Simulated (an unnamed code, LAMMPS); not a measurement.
# Liquid K2CO3 at 1190 K (108 atoms) in motion, part 2 of 2

Wanted: a short trajectory of liquid K2CO3 at 1190 K (108 atoms) with its pair distributions.

unnamed code; Kohn-Sham DFT, PBE, PAW (set soft_2), plane waves.

The cell: 18 C, 54 O and 36 K. The network of bonds at the start is that of the classical potential that made the cell. Only the Γ point is sampled, in a cell whose shortest periodic width is 13 Å.

So far, density (g/cm³): step 5 (structure statistics late in the run) 1.9.

## 6. Single point at the last frame

The last frame is solved again with fuller output, to read the electronic structure of a thermally displaced geometry.

Contents of input.yaml:

```yaml
crystal:
  lattice:
    - [12.95478, 0.0, 0.0]
    - [0.0, 12.95478, 0.0]
    - [0.0, 0.0, 12.95478]
  atoms:
    - { symbol: C, position: [0.1429, 0.55761, 0.03701] }
    - { symbol: O, position: [0.19871, 0.54341, 0.94391] }
    - { symbol: O, position: [0.19019, 0.60743, 0.11112] }
    - { symbol: O, position: [0.06747, 0.4912, 0.05869] }
    - { symbol: C, position: [0.48658, 0.704, 0.22206] }
    - { symbol: O, position: [0.45526, 0.64797, 0.29466] }
    - { symbol: O, position: [0.43589, 0.79938, 0.22189] }
    - { symbol: O, position: [0.53938, 0.68828, 0.14538] }
    - { symbol: C, position: [0.69458, 0.07791, 0.9396] }
    - { symbol: O, position: [0.60772, 0.09091, 0.99267] }
    - { symbol: O, position: [0.70601, 0.12223, 0.8468] }
    - { symbol: O, position: [0.7607, 0.00357, 0.97293] }
    - { symbol: C, position: [0.93271, 0.09463, 0.42448] }
    - { symbol: O, position: [0.87449, 0.14468, 0.35709] }
    - { symbol: O, position: [0.89462, 0.08651, 0.5163] }
    - { symbol: O, position: [0.03662, 0.08121, 0.42259] }
    - { symbol: C, position: [0.28803, 0.73474, 0.56144] }
    - { symbol: O, position: [0.3356, 0.65318, 0.5871] }
    - { symbol: O, position: [0.30837, 0.79857, 0.47588] }
    - { symbol: O, position: [0.20192, 0.76262, 0.60526] }
    - { symbol: C, position: [0.46814, 0.20635, 0.33044] }
    - { symbol: O, position: [0.4849, 0.15349, 0.41505] }
    - { symbol: O, position: [0.39635, 0.28407, 0.32168] }
    - { symbol: O, position: [0.51522, 0.16616, 0.24681] }
    - { symbol: C, position: [0.28248, 0.12765, 0.60988] }
    - { symbol: O, position: [0.3276, 0.07262, 0.67749] }
    - { symbol: O, position: [0.25169, 0.21926, 0.6327] }
    - { symbol: O, position: [0.27325, 0.09645, 0.51865] }
    - { symbol: C, position: [0.61203, 0.79869, 0.83171] }
    - { symbol: O, position: [0.70131, 0.75813, 0.84981] }
    - { symbol: O, position: [0.52372, 0.75939, 0.86401] }
    - { symbol: O, position: [0.60366, 0.8674, 0.76062] }
    - { symbol: C, position: [0.26187, 0.89339, 0.92469] }
    - { symbol: O, position: [0.304, 0.84009, 0.84335] }
    - { symbol: O, position: [0.31222, 0.93432, 0.99537] }
    - { symbol: O, position: [0.15804, 0.88191, 0.93673] }
    - { symbol: C, position: [0.94235, 0.80008, 0.70437] }
    - { symbol: O, position: [0.96377, 0.85213, 0.78348] }
    - { symbol: O, position: [0.93257, 0.69958, 0.70657] }
    - { symbol: O, position: [0.93311, 0.84133, 0.60433] }
    - { symbol: C, position: [0.64415, 0.94178, 0.45077] }
    - { symbol: O, position: [0.64775, 0.96157, 0.35658] }
    - { symbol: O, position: [0.60419, 0.0007, 0.51579] }
    - { symbol: O, position: [0.62847, 0.83669, 0.47834] }
    - { symbol: C, position: [0.95831, 0.8566, 0.18877] }
    - { symbol: O, position: [0.98856, 0.92823, 0.11501] }
    - { symbol: O, position: [0.87938, 0.80019, 0.16936] }
    - { symbol: O, position: [0.01083, 0.84995, 0.28218] }
    - { symbol: C, position: [0.82437, 0.39535, 0.13966] }
    - { symbol: O, position: [0.81355, 0.48737, 0.15433] }
    - { symbol: O, position: [0.79618, 0.31512, 0.2027] }
    - { symbol: O, position: [0.87758, 0.36852, 0.05359] }
    - { symbol: C, position: [0.49453, 0.41509, 0.95359] }
    - { symbol: O, position: [0.4177, 0.34997, 0.95003] }
    - { symbol: O, position: [0.53776, 0.4366, 0.86016] }
    - { symbol: O, position: [0.50623, 0.45421, 0.04395] }
    - { symbol: C, position: [0.93555, 0.39182, 0.76101] }
    - { symbol: O, position: [0.94962, 0.28505, 0.73577] }
    - { symbol: O, position: [0.86412, 0.42586, 0.82206] }
    - { symbol: O, position: [0.98862, 0.45537, 0.70205] }
    - { symbol: C, position: [0.14016, 0.1773, 0.04053] }
    - { symbol: O, position: [0.20889, 0.17726, 0.97116] }
    - { symbol: O, position: [0.19021, 0.1691, 0.13803] }
    - { symbol: O, position: [0.03859, 0.20125, 0.02108] }
    - { symbol: C, position: [0.57667, 0.39373, 0.53097] }
    - { symbol: O, position: [0.48581, 0.37153, 0.57665] }
    - { symbol: O, position: [0.65544, 0.32677, 0.52883] }
    - { symbol: O, position: [0.59682, 0.48317, 0.51347] }
    - { symbol: C, position: [0.0746, 0.46305, 0.37501] }
    - { symbol: O, position: [0.99337, 0.52131, 0.3794] }
    - { symbol: O, position: [0.05607, 0.37482, 0.42712] }
    - { symbol: O, position: [0.15867, 0.47775, 0.33378] }
    - { symbol: K, position: [0.42572, 0.97258, 0.38748] }
    - { symbol: K, position: [0.67658, 0.32911, 0.73204] }
    - { symbol: K, position: [0.62957, 0.62104, 0.96962] }
    - { symbol: K, position: [0.15891, 0.94451, 0.14014] }
    - { symbol: K, position: [0.61328, 0.90884, 0.1552] }
    - { symbol: K, position: [0.30253, 0.42607, 0.11955] }
    [... 24 atom lines left out ...]
    - { symbol: K, position: [0.02316, 0.34559, 0.19651] }
    - { symbol: K, position: [0.6053, 0.49863, 0.22101] }
    - { symbol: K, position: [0.85087, 0.36243, 0.43104] }
    - { symbol: K, position: [0.90113, 0.5448, 0.94934] }
    - { symbol: K, position: [0.97462, 0.62679, 0.20682] }
    - { symbol: K, position: [0.12688, 0.89976, 0.45791] }
kpoints:
  mp_grid: { grid: [1, 1, 1] }
hamiltonian:
  xc: pbe
scf:
  occupations: { method: gaussian, width: 0.025 }
output:
  forces: true
  stress: true
  populations: intrinsic
  dos:
    method: { smearing: { sigma: 0.1 } }
    de: 0.1
    projected: { site_lists: { C: [C], K: [K], O: [O] } }
  eigenvalues: true
  write_density: true
  write_potential: true
  volumetric_format: npy
  elf: true
```

Run with:

```console
$ dft run input.yaml --threads 5 --pin off --max-ram 81920MiB --backend cuda --events-out ev --progress --plain --runs-dir out
```

Elapsed: 5.7 s, on 1 × NVIDIA H100 80GB HBM3 with 5 threads of AMD EPYC 7R13 (Zen 3), shared host; peak memory 1.3 GiB; 8 s of CPU time.

That memory is the host's; the program planned up to 5.5 GiB on the GPU.

The program notes that the exchange-correlation potential is rough where the density is thin.

Numbers from this run:

```
free energy                                      : -90554.4805 eV
free energy per atom                             : -838.4674 eV/atom
SCF cycles                                       : 10
pressure                                         : -0.7104 GPa
r.m.s. force component                           : 1.52 eV/Å
longest force                                    : 6.945 eV/Å
Fermi energy                                     : 4.134 eV
gap (highest filled to lowest empty level) : 1.914 eV
```

Neighbours are counted within 3.58 Å (O-K), 1.73 Å (O-C), the cutoffs taken from the dynamics.

Length of the force by element and coordination:

```csv
element,coordination,atoms,mean length of the force (eV/Å),spread,least,most
C,all,18,4.17,1.61,1.27,6.95
K,all,36,0.593,0.284,0.0912,1.44
K,4,2,0.806,0.0546,0.752,0.861
K,5,17,0.606,0.336,0.0912,1.44
K,6,5,0.628,0.200,0.400,0.863
K,7,5,0.639,0.242,0.381,0.992
K,8,6,0.455,0.189,0.174,0.816
K,9,1,0.358,0,0.358,0.358
O,all,54,2.41,1.06,0.484,5.69
O,3,1,5.69,0,5.69,5.69
O,4,13,2.16,1.14,0.484,3.95
O,5,28,2.31,0.856,0.851,4.22
O,6,10,2.65,1.05,1.35,4.93
O,7,2,2.48,0.192,2.28,2.67
```

Intrinsic-atomic-orbital charges by element and coordination:

```csv
element,coordination,atoms,mean charge (e),spread,least,most
C,all,18,0.575,0.0205,0.542,0.619
K,all,36,0.853,0.0133,0.832,0.885
K,4,2,0.844,0.0018,0.842,0.846
K,5,17,0.853,0.0114,0.833,0.872
K,6,5,0.841,0.0064,0.832,0.850
K,7,5,0.853,0.0124,0.836,0.867
K,8,6,0.861,0.0159,0.836,0.885
K,9,1,0.875,0,0.875,0.875
O,all,54,-0.760,0.0529,-0.886,-0.660
O,3,1,-0.693,0,-0.693,-0.693
O,4,13,-0.752,0.0367,-0.842,-0.693
O,5,28,-0.768,0.0481,-0.886,-0.679
O,6,10,-0.76,0.076,-0.885,-0.660
O,7,2,-0.742,0.0409,-0.782,-0.701
```

States in the cell by windows of 1 eV, zero at the Fermi level; the larger projections on atomic orbitals stand beside the total:

```csv
from (eV),to (eV),total,O p,K s,C p,O s,K p
-14,-13,57.6,0.8,0.1,0.1,0.1,56.3
-13,-12,3.9,0.1,0.0,0.0,0.0,3.8
-12,-10,0.0,0.0,0.0,0.0,0.0,0.0
-10,-9,13.3,7.1,0.3,0.0,3.9,0.2
-9,-8,22.7,12.1,0.5,0.1,6.7,0.4
-8,-7,54.9,34.5,0.6,12.8,5.5,0.6
-7,-6,52.1,32.7,0.4,12.4,5.2,0.5
-6,-5,1.0,0.5,0.0,0.4,0.0,0.0
-5,-4,1.0,1.0,0.0,0.0,0.0,0.0
-4,-3,85.8,82.0,1.6,0.2,0.1,0.5
-3,-2,60.8,58.6,0.6,0.2,0.1,0.3
-2,-1,28.9,28.3,0.1,0.0,0.0,0.1
-1,0,3.4,3.3,0.0,0.0,0.0,0.0
0,1,1.1,0.0,0.8,0.0,0.1,0.0
1,2,7.8,0.7,5.1,0.5,0.5,0.1
2,3,21.9,3.0,11.2,3.0,0.7,0.1
3,4,46.8,8.9,14.3,9.4,0.9,0.2
4,5,52.4,3.7,11.4,3.7,0.7,0.1
```

Between -26 and -14 eV lie 263 more states.

The stored curve holds about 648 of the 720 electrons; the rest, give or take the few that broadening carries across the Fermi level, lie in deeper levels below its range.

The levels nearest the highest filled one (over half full), pooled over k-points and spins:

```csv
level less the highest filled one (eV),occupation
-0.407,2
-0.291,2
-0.231,2
-0.123,2
-0.0577,2
0,2
1.91,0
2.56,0
2.71,0
2.83,0
2.91,0
3.08,0
```

ELF in the ac plane at fractional y = 0.087, with atoms of C and O and K within 0.2 Å of it. It is the smooth field of the valence electrons, not physical close to the nuclei.

Ten even steps from '0' (0.00) to '9' (0.87), each cell a mean:
```
0000013443100001000489769657643100110
4100013442000000000157766335411015887
9610001110000000000011125887310059999
9720000000000000000000148889851069989
8510000000000000000000258999840038999
2000000002456542000000124443100002454
0000000014899985100000000000111000000
0000000025876896101220000001342100000
0000000146787873036762000000110001110
0000000256654310169973000000001356762
0000002578786200146631133200037999994
1454002798689510000002464200058984872
6998300489997300233101321000024678853
7589610024441001467630000110000145248
7899510000000000257730002331014568657
4887200121000000012100001220027887522
1232000232100000001221000000025665300
0000000000000000257875100000000111110
1000011110000001357764100000000268885
2000134543100000012221000000002699997
0000135665200145420000000000001479984
0000123332001589983002453100000023320
0111222100001589983038997200121000000
1211222221000257630279778533443100000
```
Columns run along a (13.0 Å), rows up along c (13.0 Å). Atoms in or near the plane, at fractional coordinates: C at (0.69, 0.94), O at (0.61, 0.99), C at (0.93, 0.42), O at (0.89, 0.52), O at (0.04, 0.42), O at (0.33, 0.68), O at (0.27, 0.52), K at (0.95, 0.86).

Valence density in the ac plane at fractional y = 0.087, with atoms of C and O and K within 0.2 Å of it. It is the smooth field of the valence electrons, not physical close to the nuclei.

Values in e/Å³, 13 rows by 16 columns, each cell a mean:
```
0.1 0.0 0.1 0.1 0.0 0.0 0.0 0.0 0.2 2.3 2.2 1.3 0.3 0.1 0.1 0.3
0.7 0.0 0.0 0.0 0.0 0.0 0.0 0.0 0.0 0.1 0.7 2.2 0.4 0.1 1.6 3.4
0.2 0.0 0.0 0.0 0.0 0.0 0.0 0.0 0.0 0.0 0.3 1.0 0.2 0.0 0.6 1.4
0.0 0.0 0.0 0.0 0.7 2.1 0.3 0.0 0.0 0.0 0.0 0.0 0.1 0.0 0.0 0.0
0.0 0.0 0.0 0.1 1.5 3.1 0.4 0.1 0.3 0.1 0.0 0.0 0.1 0.0 0.0 0.0
0.0 0.0 0.0 0.5 2.3 0.6 0.1 0.2 0.6 0.2 0.1 0.0 0.0 0.4 1.7 0.3
0.8 0.3 0.0 0.7 3.6 0.7 0.0 0.1 0.1 0.1 0.1 0.0 0.0 1.0 4.3 1.0
4.5 1.6 0.1 0.0 0.1 0.0 0.1 0.4 0.3 0.1 0.1 0.1 0.0 0.3 1.3 1.6
0.3 0.2 0.0 0.1 0.0 0.0 0.0 0.1 0.1 0.0 0.1 0.1 0.1 0.4 0.6 0.2
0.0 0.0 0.0 0.0 0.0 0.0 0.0 0.1 0.2 0.1 0.0 0.0 0.0 0.1 0.2 0.1
0.0 0.0 0.1 0.1 0.0 0.0 0.0 0.1 0.1 0.0 0.0 0.0 0.0 0.1 1.2 0.7
0.0 0.0 0.1 0.1 0.0 0.1 0.5 0.4 0.0 0.1 0.0 0.0 0.0 0.0 0.3 0.2
0.0 0.1 0.1 0.1 0.0 0.1 0.5 0.4 0.2 2.4 1.5 0.2 0.1 0.0 0.0 0.0
```
Columns run along a (13.0 Å), rows up along c (13.0 Å). Atoms in or near the plane, at fractional coordinates: C at (0.69, 0.94), O at (0.61, 0.99), C at (0.93, 0.42), O at (0.89, 0.52), O at (0.04, 0.42), O at (0.33, 0.68), O at (0.27, 0.52), K at (0.95, 0.86).

Mean intrinsic-atomic-orbital charges: C +0.58, K +0.85, O -0.76 e. The largest share in the top eV of filled states is O p (99 % of the projected weight), and in the lowest eV of empty states K s (74 % of the projected weight).

The surroundings of O34, picked at random, nearest first, numbered as they follow in the input and with coordinates relative to it.

```csv
atom,x,y,z,distance (Å),bonds,intrinsic-atomic-orbital charge (e),Fx,Fy,Fz (eV/Å)
O34,0.00,0.00,0.00,0.00,5,-0.80,-0.21,2.03,1.61
C33,-0.55,0.69,1.05,1.37,3,0.55,-3.72,-3.84,-1.89
O36,-1.89,0.54,1.21,2.31,5,-0.77,2.03,0.66,-0.65
O35,0.11,1.22,1.97,2.32,5,-0.70,1.86,1.32,1.35
K92,-1.82,1.20,-1.38,2.59,5,0.86,-0.13,-0.29,-0.25
K88,2.23,1.60,0.75,2.85,5,0.87,0.39,-0.16,-0.31
K95,1.75,0.64,-2.24,2.91,8,0.85,-0.57,-0.16,-0.56
K85,0.61,-1.62,2.41,2.96,8,0.86,0.15,0.13,-0.40
O31,2.85,-1.05,0.27,3.04,6,-0.76,1.07,-0.08,0.97
O20,-1.32,-1.00,-3.08,3.50,5,-0.75,-0.06,-0.49,0.94
K96,-2.50,-2.54,-0.46,3.59,6,0.85,0.14,0.71,-0.46
O26,0.31,3.01,-2.15,3.71,5,-0.79,1.10,-1.54,2.19
```

The column of bonds counts only the pairs O-K within 3.58 Å, O-C within 1.73 Å; other neighbours, such as metal atoms beside each other in a compound, aren't counted, and periodic images can show an atom twice.

## 7. Summary of results

| Item | Value |
| --- | --- |
| mean temperature, second half | 1187 K |
| temperature swing, second half | 82.97 K |
| mean pressure, second half | 0.655 GPa |
| slope of the conserved energy against time, by least squares | -0.0277 meV/atom/ps |
| free energy per atom | -838.4674 eV/atom |
| pressure | -0.7104 GPa |
| r.m.s. force component | 1.52 eV/Å |
| gap (highest filled to lowest empty level) | 1.914 eV |
| wall time of the 3 DFT runs | 20 min |

**Reading.** Over the second half of 1580 fs the temperature averages 1187 K with swings of 83 K r.m.s. The conserved energy stays within 0.78 meV/atom, peak to peak. The slope of the later half of the mean square displacement gives diffusion coefficients of about 4.6e-5 cm²/s (O); over so short a run these are rough. The count of bonds goes from 285 in the first frame to 269 in the last, by one set of cutoffs: 132 pairs passed out of them and 116 came within. The run spans 1.58 ps, short against slow rearrangements. With the cutoffs above, all C atoms have 3, 47 % of K atoms have 5 and 52 % of O atoms have 5 bonded neighbours. The highest filled and lowest empty levels differ by 1.91 eV (at Γ alone); a semilocal functional tends to put such gaps too low. In a disordered cell it changes from sample to sample and from frame to frame.

**Limits.** The starting topology of bonds comes from the classical model; in DFT 132 of its 285 bonded pairs passed out of the cutoffs and 116 came within them. The pressure of a single frame lacks the kinetic term, about 0.81 GPa here.

[Logs are printed without paths, hosts, clocks, repeated set-up lines and the standing remarks that a program may print on its own settings, such as how far it seeks lower states.]

[Hosts, paths, dates, database ids (printed as entryN), source tags and the programs' standing remarks are cut or masked in the printed files.]
